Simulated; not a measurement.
# BN (honeycomb monolayer): converging the G0W0 gap

Aim: see how the G0W0 gap of BN (honeycomb monolayer) on PBE moves with empty bands and screening cutoff, and what each rung costs.

Main program and level: unnamed code; G0W0 on PBE, plane waves, PAW.

## Step 1: Starting point

The cell holds 2 atoms: 1 B and 1 N. Its edges and angles: a = 2.511 Å, b = 2.511 Å, c = 23.200 Å, α = 90.0°, β = 90.0°, γ = 120.0°. Vacuum lies along c.

As a file:

```
B N
1.0
     2.51136    0.00000    0.00000
    -1.25568    2.17490    0.00000
     0.00000    0.00000   23.20000
B N
1 1
Direct
  0.33333 0.66667 0.50000
  0.66667 0.33333 0.50000
```

The structure was relaxed with PBE. The runs that relaxed it are not among those shown. The default PAW set here is soft_1. Its files were made with PBE. The Coulomb interaction is cut off across the vacuum.

## Step 2: 54 empty bands, screening to 33 eV

Now the one-shot GW correction: screening in the RPA, then the self-energy of the levels asked for.

Input file input.yaml:

```yaml
crystal:
  lattice:
    - [2.5113596671, 0.0, 0.0]
    - [-1.2556798335, 2.1749012698, 0.0]
    - [0.0, 0.0, 23.2]
  atoms:
    - { symbol: B, position: [0.3333333333, 0.6666666667, 0.4999996742] }
    - { symbol: "N", position: [0.6666666667, 0.3333333333, 0.5000003258] }
  periodic: [true, true, false]
kpoints:
  mp_grid: { grid: [12, 12, 1] }
hamiltonian:
  xc: pbe
  pseudopotentials: { kind: paw, paw: { folder: "./paw" } }
scf:
  occupations: { method: fixed }
gw:
  n_empty_bands: 54
  ecut_chi: 33.0
  qp_bands: [v2, c2]
  qp_kpoints: band_edges
  screening: { model: contour_deformation }
```

Launch:

```sh
> dft run input.yaml --threads 3 --pin off --max-ram 92160MiB --backend cuda --events-out ev --progress --plain --runs-dir out --devices 1 --max-vram 13GiB
```

Numbers of over 12 decimals in the logs are rounded to 6 here.

The program printed:

```text
Warning: the atoms were moved onto the symmetric positions of the space group found under crystal.symmetry.tolerance 1.0e-5 (fractional; no operation is sought that the atoms, as they stand in a round, miss by more than twice it, and no atom is moved by as much as it), and the run uses the moved positions. Before a round's move an operation carried an atom to 1.51e-5 Å from where it should land, the largest such dist [...]
GPUs: using 1 of 1 available (devices: 1).
Engine: dft, x86_64-unknown-linux-gnu
Pseudopotentials: kind: paw
Pseudopotential: B, paw, valence charge 3, recommended cutoff 420 eV (normal), <dir>
Pseudopotential: N, paw, valence charge 5, recommended cutoff 420 eV (normal), <dir>
Functional definition: PBE
  parameter kappa = 0.804
  parameter beta = 0.066725
  exchange = pbe_x(kappa = kappa, mu = beta*pi^2/3)
  correlation = pbe_c(beta = beta)
device memory: the entry about to start is reckoned to put 0.6 GiB on a device that reports 66.4 GiB free (of which the cap on the GPU budget leaves the run 13.0 GiB)
GPU FFT provider: cuFFT
GPU libraries: cuBLAS 13.8.2, cuFFT 12.4.0, cuSOLVER 12.3.4
Crystal: 2 atoms, lattice volume = 126.717 Å³
Basis set: ecut = 420 eV, 2471 PW (Γ)
Bands: 8, of which v1, the nominal top of the filled ones, is band 4 counted from 1 (3 counted from 0)
Symmetry: 12 space group operations
Space group: P-6m2 (ITA 187), of the structure as read, at distance tolerance 5.0e-5 Å
k-points: 19 of 144 (time reversal used)
Non-local potential: B, projectors of the file, l = 0: 2, l = 1: 2, l = 2: 1
Non-local potential: N, projectors of the file, l = 0: 2, l = 1: 2, l = 2: 1
PAW form: soft (Blöchl's): semilocal exchange-correlation on the pseudo side does not see the compensation charge
PAW one-centre angular grid: B, 110 points (default); XC on 64 Gauss nodes
PAW one-centre angular grid: N, 110 points (default); XC on 64 Gauss nodes
Initial density: superposition of atomic densities (neutral atoms: chi_scale 0, normalization atom)
Initial wavefunctions: pseudopotential atomic-orbital guess
GPU buffer pool allocated for 51840 grid points (all kernels)
GPU transforms: local potential and band sums: pruned to the plane-wave sphere, on 18×18×160
Functional: x = pbe(κ = 0.804, μ = 0.219515), c = pbe(β = 0.066725)
SCF iter   1: F=—  HF=-544.276317 eV  |F-HF|=—  |Δ(HF+E_count)|=         —  Δρ=6.28e-2  dr2=5.17e0  ethr=3.10e-3  ⟨swp⟩=6.7  Hψ=1275  notcnv=0  defer=38
preconditioner: auto → none  [insulator: Δε(μ)=6.509 eV  Ē_g=19.159 eV  n_scr=12 (ndim 8)  ℏωp=9.3 eV  f_vac=0.793  ε∞_Penn≈1.2]
SCF iter   2: F=—  HF=-542.622135 eV  |F-HF|=—  |Δ(HF+E_count)|=    1.65e0  Δρ=3.05e-2  dr2=6.59e-1  ethr=3.10e-3  ⟨swp⟩=4.2  Hψ=585  notcnv=0  defer=37
SCF iter   3: F=—  HF=-542.444630 eV  |F-HF|=—  |Δ(HF+E_count)|=   1.78e-1  Δρ=9.87e-3  dr2=6.82e-2  ethr=3.10e-3  ⟨swp⟩=2.8  Hψ=439  notcnv=0  defer=28
SCF iter   4: F=—  HF=-542.433623 eV  |F-HF|=—  |Δ(HF+E_count)|=   1.10e-2  Δρ=2.47e-3  dr2=3.28e-3  ethr=8.52e-4  ⟨swp⟩=3.1  Hψ=276  notcnv=0  defer=38
SCF iter   5: F=—  HF=-542.434238 eV  |F-HF|=—  |Δ(HF+E_count)|=   6.15e-4  Δρ=2.79e-4  dr2=3.85e-5  ethr=4.10e-5  ⟨swp⟩=3.5  Hψ=301  notcnv=0  defer=38
SCF iter   6: F=—  HF=-542.434267 eV  |F-HF|=—  |Δ(HF+E_count)|=   2.90e-5  Δρ=4.97e-5  dr2=1.20e-6  ethr=4.82e-7  ⟨swp⟩=3.1  Hψ=434  notcnv=0  defer=38
SCF iter   7: F=-542.434268 eV  HF=-542.434268 eV  |F-HF|=2.45e-8  |Δ(HF+E_count)|=   8.13e-7  Δρ=8.70e-6  dr2=4.60e-8  ethr=1.25e-9  ⟨swp⟩=10.9  Hψ=1640  notcnv=0
SCF 1 converged in 7 iterations: F = -542.434268 eV  dr2 = 4.60e-8
  greatest PAW one-centre occupation: 0.798 electrons in one spin orbital (limit 2), on the N atom at site 1 (counted from 0), in its partial waves of l = 0
device memory: the entry about to start is reckoned to put 0.6 GiB on a device that reports 65.2 GiB free (of which the cap on the GPU budget leaves the run 13.0 GiB)
NSCF: frozen V_eff on 19 k-points, pencils in batches of 32, up to order 32
the band table was solved once the SCF had ended and its energy, with any forces and stress, was formed, with the checks that follow a solve (1942 applications of the Hamiltonian). They found nothing against the state; the energy, forces and stress were not computed again (output.eigenvalues in the input reference)
device memory: the entry about to start is reckoned to put 1.9 GiB on a device that reports 65.5 GiB free (of which the cap on the GPU budget leaves the run 13.0 GiB)
NSCF: frozen V_eff on 19 k-points, pencils in batches of 32, up to order 252
G₀W₀ screening: q 1/19
[... further progress lines ...]
SCF converged after 7 iterations
Free energy (F): -542.434268 eV
Harris-Foulkes:  -542.434268 eV  (|F-HF|=2.45e-8)
Internal energy: -542.434268 eV  (E = F + TS)
E sigma→0 (E₀):  -542.434268 eV
Fermi energy:    -5.818036 eV
--- Per-component energies (eV) ---
  E_band       = -103.454415
  E_kinetic    = 180.827214
  E_local      = -5806.766758  (includes V_loc(G=0)·N_el)
  E_nonlocal   = 43.035337
  E_hartree    = 2808.175055
  E_xc         = -91.794868
  E_vxc        = -113.182590  (∫ρ·V_xc dr)
  E_paw        = -206.973063  (= ΣΔE_a)
  E_vpaw       = -23.716016  (= ΣTr[D̂ρ^β])
  E_aug_tail   = 0.000914  (compensation charges beyond the density's cutoff)
  E_ewald      = 2531.061902
  E_smearing   = -0.000000  (= −TS)
  E_closure    = 0.000000  (closes the sum)
  Σ components = -542.434268   (vs F -542.434268, Δ=0.00e0)
--- Band table (eV; the first three rows and the last of 19) ---
  k-point 0: bands = ["-23.4336", "-11.0217", "-7.1673", "-7.1673", "-1.1230 (-1.1232°)", "-0.2275 (-0.2419°)", "0.4817", "0.7700"]
  k-point 1: bands = ["-23.3009", "-10.8433", "-7.7249", "-7.4233", "-0.8938 (-0.8940°)", "-0.0161 (-0.0298°)", "0.7039", "0.9836"]
  k-point 2: bands = ["-22.9102", "-10.3167", "-9.1297", "-8.0473", "-0.2336 (-0.2338°)", "0.6073 (0.5965°)", "1.3651", "1.6156"]
  k-point 18: bands = ["-19.8025", "-13.6788", "-12.9717", "-5.8180", "-1.1544", "6.5336", "7.4730", "8.7627"]
  ° read free of the cell's end (the report's vacuum.weakly_bound_levels)
--- G₀W₀: contour deformation, 5 samples at zero and on the imaginary axis and 4 off it, 144 q-points, 54 empty bands' worth ---
  eigenvalues of the whole cell's RPA ε∞ on this k-mesh (on a slab, of 1 + 4πα/V) = 1.0829, 1.5319, 1.5319; static W/v taken at q = 0 is 0.801920
  gw.qp_kpoints: band_edges: 15 of 19 stored k-points solved, in 2 passes; an edge of the gap read off the rows below is read off those points alone
    valence top: of the k-points left out ik 10 came nearest to being solved in a further pass, in band 4 (counted from 1, as in the quasiparticle table): it holds the edge there only if its correction is more favourable than any solved in that band by at least 1.881 eV; those differ by 0.452 eV
    conduction bottom: of the k-points left out ik 10 came nearest to being solved in a further pass, in band 5 (counted from 1, as in the quasiparticle table): it holds the edge there only if its correction is more favourable than any solved in that band by at least 1.529 eV; those differ by 1.469 eV
  `?` marks the rows in doubt; gw_qp.tsv's column doubts and the gw_qp event give each row's grounds
    ik  band        ε_KS         Σx   Σc(E_QP)       V_xc       Z   E_QP_lin       E_QP  E_QP is
     0     3     -7.1673   -23.5711     3.5497   -19.1579  0.8123    -8.0407    -8.0308  root
     0     4     -7.1673   -23.5711     3.5497   -19.1579  0.8123    -8.0407    -8.0308  root
     0     5     -1.1230    -1.4635    -1.7109    -3.8366  0.9037    -0.4570    -0.4607  root
     0     6     -0.2275    -0.5883    -0.8635    -1.7885  0.9407     0.1099     0.1092  root
     1     3     -7.7249   -23.5224     3.6503   -18.9300  0.8066    -8.6799    -8.6670  root
     1     4     -7.4233   -23.4992     3.5969   -19.0162  0.8099    -8.3201    -8.3093  root
     1     5     -0.8938    -1.4521    -1.7036    -3.8241  0.9034    -0.2215    -0.2254  root
     1     6     -0.0161    -0.6225    -0.8805    -1.8531  0.9395     0.3347     0.3340  root
     2     3     -9.1297   -23.5224     3.9778   -18.4411  0.7902   -10.2559   -10.2331  root
     2     4     -8.0473   -23.3885     3.7322   -18.7182  0.8038    -8.9986    -8.9854  root
     2     5     -0.2336    -1.4355    -1.7225    -3.8477  0.9014     0.4604     0.4560  root
     2     6      0.6073    -0.7913    -0.9540    -2.1579  0.9344     1.0210     1.0199  root
     4     3     -9.3939   -23.3579     4.0877   -18.2348  0.7900   -10.4481   -10.4293  root
     4     4     -8.3863   -18.9636     3.2026   -14.6274  0.7801    -9.5478    -9.5199  root
     4     5      1.1995    -7.0618    -3.4547   -12.6144  0.8111     3.4023     3.2974  root ?
     4     6      2.2179    -2.0744    -2.1003    -5.0881  0.8815     3.1417     3.1312  root
     5     3     -9.8024   -23.3853     4.2063   -18.1182  0.7858   -10.8839   -10.8631  root
     5     4     -7.2739   -19.3764     2.9033   -15.4896  0.7954    -8.2735    -8.2573  root
     5     5     -0.2971    -6.8430    -3.2597   -12.1293  0.8229     1.7994     1.7294  root
     5     6      3.5354    -5.4567    -3.2467   -10.3815  0.8392     5.2663     5.2135  root
     6     3     -9.9437   -23.3977     4.2481   -18.0804  0.7844   -11.0343   -11.0128  root
     6     4     -6.7169   -19.8702     2.8348   -16.1446  0.8014    -7.6195    -7.6077  root
     6     5     -1.0327    -6.3071    -3.1564   -11.3878  0.8304     0.9450     0.8917  root
     6     6      3.8516    -7.6410    -3.8674   -13.6327  0.8228     6.0604     5.9758  root
     7     3     -8.6389   -23.5468     3.8609   -18.6317  0.7964    -9.7118    -9.6930  root
[...]
17     3    -12.2856   -23.4335     4.9471   -17.2377  0.7424   -13.5756   -13.5343  root
    17     4     -6.1370   -20.1549     2.6700   -16.6866  0.8069    -6.9440    -6.9354  root
    17     5     -0.9303    -6.4333    -3.3143   -11.7818  0.8238     1.1686     1.1038  root
    17     6      6.4355    -3.1559    -2.9777    -7.4101  0.8355     7.7622     7.7119  root
    18     3    -12.9717   -23.9059     5.2892   -17.2967  0.7329   -14.3470   -14.2917  root
    18     4     -5.8180   -20.5681     2.6515   -17.1766  0.8095    -6.5649    -6.5580  root
    18     5     -1.1544    -6.0958    -3.3458   -11.4613  0.8250     0.9269     0.8652  root
    18     6      6.5336    -2.4722    -3.0473    -6.7900  0.9219     7.8916     7.8041  root
```

Elapsed: 24 s, on 1 × NVIDIA H100 80GB HBM3 (shared by 6 runs) with 3 threads of AMD EPYC 7R13 (Zen 3), shared host; peak memory 1 GiB; 14 s of CPU time.

In the SCF lines HF is the Harris–Foulkes energy and dr2 the Hartree energy of the density residual, in eV; the loop may stop once dr2 is under the threshold and the program's other checks hold. Hψ counts applications of the Hamiltonian.

Numbers from this step:

* bands summed: 58
* plane waves in the screening matrix: 51
* q-points in the mesh: 144
* G0W0 gap on the mesh: 6.097 eV
* k of the valence top: 0.3333, 0.3333, 0
* k of the conduction bottom: 0, 0, 0
* starting gap on the mesh: 4.664 eV
* Z at the valence top: 0.8095
* Z at the conduction bottom: 0.9037
* least direct G0W0 gap on the computed points: 7.423 eV

The gap on the mesh goes from 4.66 eV to 6.10 eV, a correction of +1.43 eV, though a band edge has moved to another state.

## Step 3: 154 empty bands, screening to 66 eV

Another rung: the empty bands reach about as high as the screening cutoff, so the two stay in balance.

Edit input.yaml of step 2 so:

```diff
@@ -17,4 +17,4 @@
 gw:
-  n_empty_bands: 54
-  ecut_chi: 33.0
+  n_empty_bands: 154
+  ecut_chi: 66.0
   qp_bands: [v2, c2]
```

The program printed:

```text
[...]
GPUs: using 1 of 1 available (devices: 1).
[...]
GPU FFT provider: cuFFT
GPU libraries: cuBLAS 13.8.2, cuFFT 12.4.0, cuSOLVER 12.3.4
Crystal: 2 atoms, lattice volume = 126.717 Å³
Basis set: ecut = 420 eV, 2471 PW (Γ)
Bands: 8, of which v1, the nominal top of the filled ones, is band 4 counted from 1 (3 counted from 0)
Symmetry: 12 space group operations
[...]
k-points: 19 of 144 (time reversal used)
[...]
GPU buffer pool allocated for 51840 grid points (all kernels)
[...]
SCF iter   1: F=—  HF=-544.276317 eV  |F-HF|=—  |Δ(HF+E_count)|=         —  Δρ=6.28e-2  dr2=5.17e0  ethr=3.10e-3  ⟨swp⟩=6.7  Hψ=1275  notcnv=0  defer=38
[...]
SCF iter   7: F=-542.434268 eV  HF=-542.434268 eV  |F-HF|=2.45e-8  |Δ(HF+E_count)|=   8.13e-7  Δρ=8.70e-6  dr2=4.60e-8  ethr=1.25e-9  ⟨swp⟩=10.9  Hψ=1640  notcnv=0
SCF 1 converged in 7 iterations: F = -542.434268 eV  dr2 = 4.60e-8
[...]
NSCF: frozen V_eff on 19 k-points, pencils in batches of 32, up to order 32
[...]
NSCF: frozen V_eff on 19 k-points
G₀W₀ screening: q 1/19
[... further progress lines ...]
SCF converged after 7 iterations
Free energy (F): -542.434268 eV
[...]
Internal energy: -542.434268 eV  (E = F + TS)
E sigma→0 (E₀):  -542.434268 eV
Fermi energy:    -5.818036 eV
[...]
--- Band table (eV; the first three rows and the last of 19) ---
[...]
° read free of the cell's end (the report's vacuum.weakly_bound_levels)
[...]
0     3     -7.1673   -23.5711     3.3656   -19.1579  0.8019    -8.2291    -8.2148  root
     0     4     -7.1673   -23.5711     3.3656   -19.1579  0.8019    -8.2291    -8.2148  root
     0     5     -1.1230    -1.4635    -1.7324    -3.8366  0.9041    -0.4788    -0.4823  root
     0     6     -0.2275    -0.5883    -0.8805    -1.7885  0.9407     0.0928     0.0922  root
     1     3     -7.7249   -23.5224     3.4760   -18.9300  0.7968    -8.8590    -8.8413  root
     1     4     -7.4233   -23.4992     3.4114   -19.0162  0.7998    -8.5103    -8.4948  root
     1     5     -0.8938    -1.4521    -1.7280    -3.8241  0.9037    -0.2463    -0.2498  root
     1     6     -0.0161    -0.6225    -0.8984    -1.8531  0.9395     0.3168     0.3161  root
[...]
18     3    -12.9717   -23.9059     5.0629   -17.2967  0.7318   -14.5876   -14.5180  root
    18     4     -5.8180   -20.5681     2.4190   -17.1766  0.7960    -6.8026    -6.7905  root
    18     5     -1.1544    -6.0958    -3.7767   -11.4613  0.8176     0.4698     0.4343  root
    18     6      6.5336    -2.4722    -3.2511    -6.7900  0.9275     7.6496     7.6003  root
```

The job ended after 30 s (1 × NVIDIA H100 80GB HBM3 (shared by 6 runs) with 3 threads; peak memory 1.2 GiB).

This step gave:

```
bands summed                                 : 158
plane waves in the screening matrix          : 169
q-points in the mesh                         : 144
G0W0 gap on the mesh                         : 6.308 eV
k of the valence top                         : 0.3333, 0.3333, 0
k of the conduction bottom                   : 0, 0, 0
starting gap on the mesh                     : 4.664 eV
Z at the valence top                         : 0.7960
Z at the conduction bottom                   : 0.9041
least direct G0W0 gap on the computed points : 7.225 eV
```

Against the run with 12×12×1 mesh, 54 empty bands, screening to 33 eV, the gap moves by +0.21 eV.

## Step 4: 331 empty bands, screening to 110 eV

Edit input.yaml of step 3 so:

```diff
@@ -16,5 +16,6 @@
   occupations: { method: fixed }
+  convergence: { dr2_threshold: 1.0e-10 }
 gw:
-  n_empty_bands: 154
-  ecut_chi: 66.0
+  n_empty_bands: 331
+  ecut_chi: 110.0
   qp_bands: [v2, c2]
```

The program printed:

```text
[...]
GPUs: using 1 of 1 available (devices: 1).
[...]
GPU FFT provider: cuFFT
GPU libraries: cuBLAS 13.8.2, cuFFT 12.4.0, cuSOLVER 12.3.4
Crystal: 2 atoms, lattice volume = 126.717 Å³
Basis set: ecut = 420 eV, 2471 PW (Γ)
Bands: 8, of which v1, the nominal top of the filled ones, is band 4 counted from 1 (3 counted from 0)
Symmetry: 12 space group operations
[...]
1     6     -0.0162    -0.6225    -0.9162    -1.8534  0.9392     0.2990     0.2984  root
[...]
18     3    -12.9717   -23.9058     4.7617   -17.2967  0.7317   -14.9177   -14.8191  root
    18     4     -5.8181   -20.5680     2.1405   -17.1765  0.7894    -7.0899    -7.0689  root
    18     5     -1.1545    -6.0959    -3.9959   -11.4613  0.8142     0.2406     0.2149  root
    18     6      6.5334    -2.4722    -3.3338    -6.7900  0.8762     7.4880     7.5175  root
[key lines of the parts left out:]
SCF converged after 9 iterations
Free energy (F): -542.434268 eV
Fermi energy:    -5.818052 eV
```

Elapsed: 36 s, on 1 × NVIDIA H100 80GB HBM3 (shared by 6 runs) with 3 threads; peak memory 1.8 GiB; 33 s of CPU time.

Numbers from this step:

```
bands summed                                 : 335
plane waves in the screening matrix          : 327
G0W0 gap on the mesh                         : 6.579 eV
k of the valence top                         : 0.3333, 0.3333, 0
k of the conduction bottom                   : 0, 0, 0
starting gap on the mesh                     : 4.664 eV
least direct G0W0 gap on the computed points : 7.284 eV
```

Against the run with 12×12×1 mesh, 154 empty bands, screening to 66 eV, the gap moves by +0.27 eV.

## Step 5: 609 empty bands, screening to 165 eV

Edit input.yaml of step 4 so:

```diff
@@ -16,6 +16,5 @@
   occupations: { method: fixed }
-  convergence: { dr2_threshold: 1.0e-10 }
 gw:
-  n_empty_bands: 331
-  ecut_chi: 110.0
+  n_empty_bands: 609
+  ecut_chi: 165.0
   qp_bands: [v2, c2]
```

The program printed:

```text
[...]
GPUs: using 1 of 1 available (devices: 1).
[...]
GPU FFT provider: cuFFT
GPU libraries: cuBLAS 13.8.2, cuFFT 12.4.0, cuSOLVER 12.3.4
Crystal: 2 atoms, lattice volume = 126.717 Å³
Basis set: ecut = 420 eV, 2471 PW (Γ)
Bands: 8, of which v1, the nominal top of the filled ones, is band 4 counted from 1 (3 counted from 0)
Symmetry: 12 space group operations
[...]
17     6      6.4355    -3.1559    -3.3237    -7.4101  0.8183     7.3837     7.3659  root
    18     3    -12.9717   -23.9059     4.5928   -17.2967  0.7312   -15.1075   -14.9881  root ?
    18     4     -5.8180   -20.5681     1.9491   -17.1766  0.7857    -7.2895    -7.2604  root
    18     5     -1.1544    -6.0958    -4.0761   -11.4613  0.8132     0.1575     0.1349  root
    18     6      6.5336    -2.4722    -3.3752    -6.7900  0.8722     7.4475     7.4762  root
[key lines of the parts left out:]
SCF converged after 7 iterations
Free energy (F): -542.434268 eV
Fermi energy:    -5.818036 eV
```

Elapsed: 55 s, on 1 × NVIDIA H100 80GB HBM3 (shared by 6 runs) with 3 threads; peak memory 3.1 GiB.

This step gave:

```
bands summed                                 : 613
plane waves in the screening matrix          : 631
G0W0 gap on the mesh                         : 6.758 eV
k of the valence top                         : 0.3333, 0.3333, 0
k of the conduction bottom                   : 0, 0, 0
starting gap on the mesh                     : 4.664 eV
least direct G0W0 gap on the computed points : 7.395 eV
```

Against the run with 12×12×1 mesh, 331 empty bands, screening to 110 eV, the gap moves by +0.18 eV.

[end of part 1 of 2]

[Paths, hosts, dates, memory and timing lines, banners, echoed tables and standing remarks are left out of the program output.]

[Logs are printed without paths, hosts, clocks, repeated set-up lines and the standing remarks that a program may print on its own settings, such as how far it seeks lower states.]

[Runs of the session that timed out or met a known fault of the program may be left out.]

[Cells called generated may have been cut or substituted from an entry of the Crystallography Open Database or the Materials Project.]

[Hosts, paths, dates, database ids (printed as entryN), source tags and the programs' standing remarks are cut or masked in the printed files.]
